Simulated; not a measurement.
Records of electronic-structure calculations.

## 1T-PtTe2 monolayer in a perpendicular field

The cell holds 3 atoms: 2 Te and 1 Pt. Cell: a = 3.973 Å, b = 3.973 Å, c = 20.816 Å, α = 90.0°, β = 90.0°, γ = 120.0°. Vacuum lies along c.

```
method                                     : plane-wave DFT, PBE-D3(BJ), built-in PAW (set soft_1); PAW set soft_1 (and 1 further level or step)
program                                    : unnamed code
settings of one run                        : cutoff 420 eV, 12×12×1 k-mesh, smearing width 0.02585 eV, 1 layers, stack 1T-PtTe2 monolayer, PAW set soft 1
cost                                       : 4 runs, 1.8 min in all on 2 threads of Arm Neoverse V1, shared host (the runs of this entry)
notes                                      : The program’s warnings: xc potential rough in thin density. Semilocal functionals give gaps that are too small, and excitons are not included. Spin-orbit coupling is left out, which matters for the bands of elements this heavy.
gap without field                          : 0.662 eV
ionisation energy, upper face              : 4.67 eV
electron affinity, upper face              : 4.00 eV
equivalent conductor thickness, atoms held : 5.58 Å
```

The induced dipole equals that of a perfect conductor 5.58 Å thick, while the outer atoms lie 2.82 Å apart; an out-of-plane ε follows only once a thickness t is chosen, by 1 − 1/ε = 5.58 Å / t. The gap stays within 0.01 eV of 0.66 eV over the fields run, up to 0.1 V/Å in size.

[Logs are printed without paths, hosts, clocks, repeated set-up lines and the standing remarks that a program may print on its own settings, such as how far it seeks lower states.]

[Hosts, paths, dates, database ids (printed as entryN), source tags and the programs' standing remarks are cut or masked in the printed files.]

[Maps of the electrostatic potential energy from the program leave out the sawtooth potential of an applied field or a dipole correction, so their vacuum need not be flat; planar profiles and work functions include it.]
